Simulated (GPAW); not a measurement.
An input for GPAW 26.7.0 (Te2W (bilayer of trigonal-prismatic sheets, stacked parallel)):

```python
import json
import numpy as np
from gpaw.mpi import world
from gpaw import GPAW

calc = GPAW('gs.gpw').fixed_density(kpts={'size': (12, 12, 1), 'gamma': True},
    nbands=137,
    convergence={'bands': 118},
    update_fermi_level=True,
    txt='nscf.txt')
calc.write('full.gpw', mode='all')
res = {}
kpts = calc.get_ibz_k_points()
res['kpts'] = kpts
res['eigenvalues'] = [calc.get_eigenvalues(kpt=k) for k in range(len(kpts))]
res['n_electrons'] = calc.get_number_of_electrons()

if world.rank == 0:
    with open('result.json', 'w') as f:
        json.dump(res, f, default=lambda x: x.tolist())
```

```sh
mpirun -n 8 gpaw python run.py
```

The stored states that it reads are on a 12×12×1 mesh. The cell holds 6 atoms: 2 W and 4 Te. Cell: a = 3.466 Å, b = 3.466 Å, c = 21.500 Å, α = 90.0°, β = 90.0°, γ = 120.0°. It derives from Te2W. Vacuum lies along c.

Question: How long will it take on 8 MPI ranks of Arm Neoverse V1, shared host, and how much memory?

It took 1.7 min; on shared hardware allow 50 s to 3.3 min. Peak host memory was 1.8 GiB.

[Paths, hosts, dates, memory and timing lines, banners, echoed tables and standing remarks are left out of the program output.]

[Logs are printed without paths, hosts, clocks, repeated set-up lines and the standing remarks that a program may print on its own settings, such as how far it seeks lower states.]

[Runs of the session that timed out or met a known fault of the program may be left out.]

[Hosts, paths, dates, database ids (printed as entryN), source tags and the programs' standing remarks are cut or masked in the printed files.]
